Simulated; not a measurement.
# SiC (model cell, started as rocksalt type): from the cell to its phonons

Task: relax SiC (model cell, started as rocksalt type), then find its harmonic phonons.

Method: DFT PBE, scalar-relativistic, plane waves, PAW; PAW set soft_1.

**1. The starting structure**

Symmetry: Fm-3m, No. 225, cubic system. Conventional cell: a = 3.800 Å, b = 3.800 Å, c = 3.800 Å, α = 90.00°, β = 90.00°, γ = 90.00°. Si has 6 C at 1.90 Å nearest. Nearest to C lie 6 Si at 1.90 Å. Farther neighbours are not listed.

**2. Coarse relaxation**

The start is far from rest, so a relaxation with loose tolerances brings it close first.

Input file input.yaml:

```yaml
crystal:
  lattice:
    - [0.0, 1.9, 1.9]
    - [1.9, 0.0, 1.9]
    - [1.9, 1.9, 0.0]
  atoms:
    - { symbol: Si, position: [0.0, 0.0, 0.0] }
    - { symbol: C, position: [0.5, 0.5, 0.5] }
kpoints:
  mp_grid: { grid: [8, 8, 8] }
hamiltonian:
  xc: pbe
  pseudopotentials: { kind: paw, paw: { folder: soft_1 } }
scf:
  occupations: { method: gaussian, width: 0.1 }
output:
  forces: true
  stress: true
  eigenvalues: true
relax:
  adjacent_minimum: "off"
  f_tol: 0.05
  max_steps: 80
  cell: { stress_tol: 0.5 }
```

Run with:

```bash
$ dft run input.yaml --threads 4 --pin off --max-ram 10240MiB --backend cpu --events-out ev --progress --plain --runs-dir out
```

Numbers of over 12 decimals in the logs are rounded to 6 here.

Output:

```text
The last accepted step is kept in <dir> (removed where the run ends without a failure and the disk answers)
Engine: dft, aarch64-unknown-linux-gnu
Pseudopotentials: kind: paw
Pseudopotential: Si, paw, valence charge 4, recommended cutoff 420 eV (normal), soft_1/Si.paw
Pseudopotential: C, paw, valence charge 4, recommended cutoff 420 eV (normal), soft_1/C.paw
Functional definition: PBE
[...]
--- Relaxed structure (6 steps of the walk, 6 accepted, 2 SCFs on fresh bases) ---
  F+E_penalty+E_count = -885.68438282 eV   max|allowed force component| = 2.169e-30 eV/Å   (the final SCF, on the basis selected at the relaxed cell)
  cell:  # Å, volume = 16.7002 Å³
    - [0, 2.028760, 2.028760]
    - [2.028760, 0, 2.028760]
    - [2.028760, 2.028760, 0]
  atoms:
    - { symbol: Si, position: [0, 0, 0] }
    - { symbol: C, position: [0.5, 0.5, 0.5] }
[key lines of the parts left out:]
SCF converged after 3 iterations
Free energy (F): -885.684383 eV
Fermi energy:    14.041359 eV
P = ⅓ Tr σ = 0.0212 GPa (0.212 kbar)
```

Elapsed: 1.8 s, on 4 threads of Arm Neoverse V1, shared host; peak memory 0.26 GiB; 4.7 s of CPU time.

Relaxation path:

```
step  energy less that of the first step (eV)  largest force component (eV/Å)  pressure (GPa)  volume (Å³)
   1                                   0.0000                          0.0000           74.39        13.72
   2                                  -0.3590                          0.0000           40.43        14.74
   3                                  -0.5586                          0.0000            7.62        16.18
   4                                  -0.5690                          0.0000            1.57        16.56
   5                                  -0.5694                          0.0000           -0.18        16.66
  6*                                  -0.5791                          0.0000            0.61        16.66
   7                                  -0.5791                          0.0000            0.02        16.70
  8*                                  -0.5792                          0.0000            0.02        16.70
```

Relaxation steps marked * repeat the geometry before them on a plane-wave basis chosen anew for their cell, so energy and pressure can jump there.

Forces are held to the 48 operations that the run works with; a distortion that breaks them can't arise in this run.

```
conventional cell, symmetrised  before  after   change
                         a (Å)   3.800  4.058   +6.8 %
                         b (Å)   3.800  4.058   +6.8 %
                         c (Å)   3.800  4.058   +6.8 %
              volume (Å³/atom)    6.86   8.35  +21.7 %
```

The relaxed structure:

```xyz
2
Lattice="0.0000 2.0288 2.0288 2.0288 0.0000 2.0288 2.0288 2.0288 0.0000" Properties=species:S:1:pos:R:3 pbc="T T T"
Si    0.0000    0.0000    0.0000
C     2.0288    2.0288    2.0288
```

This step gave:

| Quantity | Value |
| --- | --- |
| pressure | 0.02119 GPa |
| volume per atom | 8.350 Å³ |
| gap on the k-mesh | 0 eV |

In this step the volume went from 6.86 to 8.35 Å³/atom.

**3. Relaxation**

The cell and atoms are relaxed, since residual forces and stress would shift the frequencies.

input.yaml, the sections that differ from step 2:

```yaml
crystal:
  lattice:
    - [0.0, 2.0287595458, 2.0287595458]
    - [2.0287595458, 0.0, 2.0287595458]
    - [2.0287595458, 2.0287595458, 0.0]
  atoms:
    - { symbol: Si, position: [0.0, 0.0, 0.0] }
    - { symbol: C, position: [0.5, 0.5, 0.5] }
kpoints:
  mp_grid: { grid: [18, 18, 18] }
output:
  forces: true
  stress: true
  eigenvalues: true
  write_density: true
  write_potential: true
  elf: true
  volumetric_format: npy
relax:
  adjacent_minimum: "off"
  f_tol: 0.005
  max_steps: 80
  cell: { stress_tol: 0.05 }
# hamiltonian, scf: as in step 2
```

Output:

```text
[...]
Crystal: 2 atoms, lattice volume = 16.700 Å³
Basis set: ecut = 420 eV, 331 PW (Γ), exchange–correlation on 40×40×40 points (8 copies of the dense FFT grid, shifted against one another)
Bands: 8, of which v1, the nominal top of the filled ones, is band 4 counted from 1 (3 counted from 0)
Symmetry: 48 space group operations
[...]
k-points: 195 of 5832
[...]
SCF iter   1: F=—  HF=-886.785077 eV  |F-HF|=—  |Δ(HF+E_count)|=         —  Δρ=1.33e-1  dr2=3.50e0  ethr=3.10e-3  ⟨swp⟩=4.9  Hψ=11748  notcnv=0
[...]
SCF iter   6: F=-885.688096 eV  HF=-885.688096 eV  |F-HF|=7.85e-9  |Δ(HF+E_count)|=   2.37e-7  Δρ=1.43e-5  dr2=8.58e-9  ethr=1.25e-9  ⟨swp⟩=9.5  Hψ=11475  notcnv=0
SCF 1 converged in 6 iterations: F = -885.688096 eV  dr2 = 8.58e-9
[...]
relax step   1: F+E_penalty+E_count = -885.68809639 eV  Δ(F+E_penalty+E_count) = +0.000e0 eV  max|allowed force component| = 4.454e-30 eV/Å  Δτ_max = 0.0000 Å  P = -0.040 GPa  Ω = 16.700 Å³  (6 SCF iters, dr2 threshold 1.00e-7 eV, accepted)
[...]
SCF iter   4: F=-885.688096 eV  HF=-885.688096 eV  |F-HF|=4.55e-13  |Δ(HF+E_count)|=  6.48e-11  Δρ=1.40e-7  dr2=1.37e-12  ethr=1.00e-12  ⟨swp⟩=4.9  Hψ=9274  notcnv=0
SCF 2 converged in 4 iterations: F = -885.688096 eV  dr2 = 1.37e-12
relax step   2: F+E_penalty+E_count = -885.68809639 eV  Δ(F+E_penalty+E_count) = -9.351e-10 eV  max|allowed force component| = 4.355e-30 eV/Å  Δτ_max = 0.0000 Å  P = -0.041 GPa  Ω = 16.700 Å³  stress off target by 4.06e-2 GPa  SCF on the basis re-selected at this cell (its energy is not comparable with the rows above)  (4 SCF iters)
[...]
SCF converged after 4 iterations
Free energy (F): -885.688096 eV
[...]
Internal energy: -885.686599 eV  (E = F + TS)
E sigma→0 (E₀):  -885.687348 eV
Entropy (-TS):   -0.001497 eV (-0.749 meV/atom)
Fermi energy:    13.928260 eV
[...]
--- Stress (GPa, compression-positive) ---
       -0.040631      -0.000000      -0.000000
       -0.000000      -0.040631       0.000000
        0.000000       0.000000      -0.040631
  P = ⅓ Tr σ = -0.0406 GPa (-0.406 kbar)
--- Band table (eV; the first three rows and the last of 195) ---
[...]
--- Relaxed structure (1 steps of the walk, 1 accepted, 1 SCFs on fresh bases) ---
[...]
cell:  # Å, volume = 16.7002 Å³
    - [0.0, 2.0287595458, 2.0287595458]
    - [2.0287595458, 0.0, 2.0287595458]
    - [2.0287595458, 2.0287595458, 0.0]
  atoms:
    - { symbol: Si, position: [0.0, 0.0, 0.0] }
    - { symbol: C, position: [0.5, 0.5, 0.5] }
```

The job ended after 1.8 s (4 threads; peak memory 0.32 GiB).

Little changed from the start: no atom moved by 0.005 Å and no cell edge by 0.1 %.

This step gave:

| Item | Value |
| --- | --- |
| pressure | -0.04063 GPa |

ELF in the ac plane of the conventional cell at fractional y = 0.000, with atoms of Si and C within 0.2 Å of it. It is the smooth field of the valence electrons, not physical close to the nuclei.

Ten even steps from '0' (0.09) to '9' (0.83), each cell a mean:
```
22589832699732
43467887887533
86435799963357
98533689742379
98754455444689
47886322247986
04998423259972
26997322258983
78875334346788
99633578643579
97423799853368
54446899875445
22479864788632
32599720499842
```
Columns run along a (4.1 Å), rows up along c (4.1 Å), edges of the conventional cell, whose origin can differ from the input's. Atoms in or near the plane, at fractional coordinates: Si at (0.00, 0.00), Si at (0.50, 0.50), C at (0.50, 0.00), C at (0.00, 0.50).

Valence density in the ac plane of the conventional cell at fractional y = 0.000, with atoms of Si and C within 0.2 Å of it. It is the smooth field of the valence electrons, not physical close to the nuclei.

Values in e/Å³, 14 rows by 14 columns, each cell a mean:
```
0.2 0.2 0.4 0.5 0.8 1.3 1.7 1.7 1.6 1.1 0.7 0.5 0.3 0.2
0.3 0.3 0.4 0.4 0.6 0.9 1.3 1.4 1.1 0.7 0.5 0.4 0.4 0.3
0.5 0.4 0.4 0.3 0.4 0.6 0.8 0.9 0.7 0.5 0.3 0.3 0.4 0.5
0.7 0.6 0.4 0.3 0.3 0.4 0.5 0.6 0.5 0.4 0.3 0.3 0.5 0.7
1.2 0.9 0.6 0.4 0.4 0.4 0.4 0.4 0.4 0.4 0.4 0.5 0.7 1.1
1.6 1.4 0.9 0.6 0.4 0.3 0.2 0.2 0.3 0.4 0.5 0.7 1.1 1.6
1.6 1.6 1.2 0.7 0.5 0.3 0.2 0.1 0.2 0.4 0.6 0.9 1.4 1.7
1.7 1.6 1.1 0.7 0.5 0.3 0.2 0.2 0.2 0.4 0.5 0.8 1.3 1.7
1.4 1.1 0.7 0.5 0.4 0.4 0.3 0.3 0.3 0.4 0.4 0.6 0.9 1.3
0.9 0.7 0.5 0.3 0.3 0.4 0.5 0.5 0.4 0.4 0.3 0.4 0.6 0.8
0.6 0.5 0.4 0.3 0.3 0.5 0.7 0.7 0.6 0.4 0.3 0.3 0.4 0.5
0.4 0.4 0.4 0.4 0.5 0.7 1.1 1.2 0.9 0.6 0.4 0.4 0.4 0.4
0.2 0.3 0.4 0.5 0.7 1.1 1.6 1.6 1.4 0.9 0.6 0.4 0.3 0.2
0.1 0.2 0.4 0.6 0.9 1.4 1.7 1.6 1.6 1.2 0.7 0.5 0.3 0.2
```
Columns run along a (4.1 Å), rows up along c (4.1 Å), edges of the conventional cell, whose origin can differ from the input's. Atoms in or near the plane, at fractional coordinates: Si at (0.00, 0.00), Si at (0.50, 0.50), C at (0.50, 0.00), C at (0.00, 0.50).

Electrostatic potential energy in the ac plane of the conventional cell at fractional y = 0.000, with atoms of Si and C within 0.2 Å of it. With pseudopotentials it is smooth inside the atoms' cores, unlike the true potential.

Ten even steps from '_' (-45 eV) to '@' (13 eV), each cell a mean:
```
##====%%%%++..__::##@@**==++
====**@@@@%%++==**@@@@%%++==
**##%%@@@@@@%%%%@@@@@@@@%%**
@@@@@@@@@@@@%%%%%%@@@@@@@@@@
**%%@@@@%%**====++##@@@@@@##
..==%%@@##====++==++%%@@**::
__..**@@**==##%%++==%%%%==__
__::##@@**==++##====%%%%++..
==**@@@@%%++======**@@@@%%++
%%@@@@@@@@%%****##%%@@@@@@%%
%%%%@@@@@@@@@@@@@@@@@@@@@@%%
==++##@@@@@@##**%%@@@@%%**==
++==++%%@@**::..==%%@@##====
%%++==%%%%==____..**@@**==##
```
Columns run along a (4.1 Å; values clipped at the 3rd and 97th percentile), rows up along c (4.1 Å), edges of the conventional cell, whose origin can differ from the input's. Atoms in or near the plane, at fractional coordinates: Si at (0.00, 0.00), Si at (0.50, 0.50), C at (0.50, 0.00), C at (0.00, 0.50).

In this step the volume went from 8.35 to 8.35 Å³/atom.

**4. Relaxing to small forces for the phonons**

Phonons need a cell at rest on their own settings, so the relaxation is repeated with tight tolerances on forces and stress, using the mesh and the filling of the phonon run that follows.

input.yaml, the sections that differ from step 3:

```yaml
kpoints:
  mp_grid: { grid: [20, 20, 20] }
scf:
  occupations: { method: methfessel_paxton, width: 0.2 }
output:
  forces: true
  stress: true
  eigenvalues: true
relax:
  adjacent_minimum: "off"
  f_tol: 0.001
  max_steps: 60
  cell: { stress_tol: 0.01 }
# crystal, hamiltonian: as in step 3
```

Output:

```text
[...]
Crystal: 2 atoms, lattice volume = 16.700 Å³
Basis set: ecut = 420 eV, 331 PW (Γ), exchange–correlation on 40×40×40 points (8 copies of the dense FFT grid, shifted against one another)
Bands: 8, of which v1, the nominal top of the filled ones, is band 4 counted from 1 (3 counted from 0)
Symmetry: 48 space group operations
[...]
k-points: 256 of 8000
[...]
-0.000000      -0.000000      -0.008796
  P = ⅓ Tr σ = -0.0088 GPa (-0.088 kbar)
--- Band table (eV; the first three rows and the last of 256) ---
[...]
--- Relaxed structure (3 steps of the walk, 3 accepted, 1 SCFs on fresh bases) ---
[...]
cell:  # Å, volume = 16.6825 Å³
    - [0, 2.028044, 2.028044]
    - [2.028044, 0, 2.028044]
    - [2.028044, 2.028044, 0]
  atoms:
    - { symbol: Si, position: [0, 0, 0] }
    - { symbol: C, position: [0.5, 0.5, 0.5] }
[key lines of the parts left out:]
SCF converged after 5 iterations
Free energy (F): -885.687015 eV
Fermi energy:    13.962727 eV
```

It took 4.2 s on 4 threads; peak memory 0.34 GiB; 12 s of CPU time.

Little changed from the start: no atom moved by 0.005 Å and no cell edge by 0.1 %.

Numbers from this step:

```
pressure        : -0.008796 GPa
volume per atom : 8.341 Å³
```

The forces vanish by symmetry and the pressure is -0.009 GPa, within the tolerances set. The cell now holds 8.34 Å³/atom.

**5. Linear response at the zone centre**

The zone centre comes first: it holds the modes that light can see, as far as symmetry allows. No field response is asked, since the mesh shows no gap.

input.yaml, the sections that differ from step 4:

```yaml
crystal:
  lattice:
    - [0.0, 2.0280444018, 2.0280444018]
    - [2.0280444018, 0.0, 2.0280444018]
    - [2.0280444018, 2.0280444018, 0.0]
  atoms:
    - { symbol: Si, position: [0.0, 0.0, 0.0] }
    - { symbol: C, position: [0.5, 0.5, 0.5] }
output:
  eigenvalues: true
phonons:
  method: dfpt
# kpoints, hamiltonian, scf: as in step 4
# relax: removed
```

Output:

```text
[...]
Crystal: 2 atoms, lattice volume = 16.683 Å³
Basis set: ecut = 420 eV, 331 PW (Γ), exchange–correlation on 40×40×40 points (8 copies of the dense FFT grid, shifted against one another)
Bands: 8, of which v1, the nominal top of the filled ones, is band 4 counted from 1 (3 counted from 0)
Symmetry: 48 space group operations
k-points: 641 of 8000 (irreducible under 8 space group operations, time reversal used)
[...]
SCF iter   1: F=—  HF=-886.786589 eV  |F-HF|=—  |Δ(HF+E_count)|=         —  Δρ=1.34e-1  dr2=3.51e0  ethr=3.10e-3  ⟨swp⟩=4.8  Hψ=38020  notcnv=0
[...]
SCF iter   7: F=-885.687015 eV  HF=-885.687015 eV  |F-HF|=2.05e-12  |Δ(HF+E_count)|=   6.65e-9  S|Δr|=    0.00e0  Δρ=3.09e-7  dr2=7.92e-12  ethr=1.00e-12  ⟨swp⟩=5.6  Hψ=35181  notcnv=0
the search or the solves at the SCF's close seem to have found levels that the self-consistency loop had missed (the run counts 1). By its estimate they hold under 1e-12 electrons; where the run keeps them, the occupations were computed again with them
SCF 1 converged in 7 iterations: F = -885.687015 eV  dr2 = 7.92e-12
[...]
DFPT response loops at Γ: preconditioner auto → Kerker (q_TF=auto, 2.414 Å⁻¹) (partly filled bands, converged f_vac=0.000); β = 1.00, the filter's whole step (`scf.mixing.beta` (0.50) is not read by the response loops under this deck's `scf.mixing.preconditioner`; to damp them name `kerker` or `kerker_dos`, under which they read `scf.mixing.beta`, and type it under 1.00, their step now; both keys bind the ground state too); Broyden in place of MSR1
SCF converged after 7 iterations
[...]
Free energy (F): -885.687015 eV
[...]
Internal energy: -885.686593 eV  (E = F + TS)
E sigma→0 (E₀):  -885.686910 eV
Entropy (-TS):   -0.000423 eV (-0.211 meV/atom)
Fermi energy:    13.962728 eV
Step filling:    the computed levels leave a gap of 0.0000 eV = 0.0 smearing widths at the electron count; against every level under it full and every level over it empty, smearing changes F+E_penalty+E_count by -0.021 meV and its σ→0 estimate by +0.085 meV
[...]
--- Band table (eV; the first three rows and the last of 641) ---
[...]
--- Phonons (Γ-DFPT): 2 representative perturbations + reference, on 641 of 8000 k-points (Σ response iterations 6) ---
  k mesh reduced under 8 symmetry operations, with k and −k counted as one. Each operation leaves every solved perturbation unchanged. A smaller set is not used because it would not reduce the number of displacements times k-points to solve
  ASR residual: 1.058e-4 → 0.000e0 eV/Å²; symmetrization residual: 1.283e-6 eV/Å²
  ASR residual per site (eV/Å²): 1.06e-4 8.58e-5
  Γ frequencies (cm⁻¹): 0.00 0.00 0.00 386.27 386.27 386.27
  non-analytic LO–TO correction: not included (Born effective charges unavailable; polar crystals: no LO–TO splitting at Γ)
```

It took 8 s on 4 threads; peak memory 0.52 GiB; 22 s of CPU time.

Numbers from this step:

* sum-rule residual before enforcement: 1.06e-4 eV/Å²
* point group: m-3m
* highest optical mode at the zone centre (no LO-TO term): 386.3 cm⁻¹
* lowest optical zone-centre mode: 386.3 cm⁻¹

Patterns of degenerate modes are one choice out of their space. The modes at Γ (shares of kinetic energy by element, %):

```csv
mode,frequency (cm⁻¹),symmetry,Si %,C %
1,0.0,acoustic,70,30
2,0.0,acoustic,70,30
3,0.0,acoustic,70,30
4,386.3,T1u,30,70
5,386.3,T1u,30,70
6,386.3,T1u,30,70
```

Displacements in mode 4 (386.3 cm⁻¹), the largest set to 1:
```
Si1  0.00 -0.43  0.12
C2   0.00  1.00 -0.28
```

Before it was imposed, the acoustic sum rule was missed by 1.1e-4 eV/Å². Small misses are needed for a sound result but don't prove that mesh and cutoff are converged. The lowest optical mode is real, 386 cm⁻¹.

(Part 1 of 2 ends here.)

[Logs are printed without paths, hosts, clocks, repeated set-up lines and the standing remarks that a program may print on its own settings, such as how far it seeks lower states.]

[Hosts, paths, dates, database ids (printed as entryN), source tags and the programs' standing remarks are cut or masked in the printed files.]
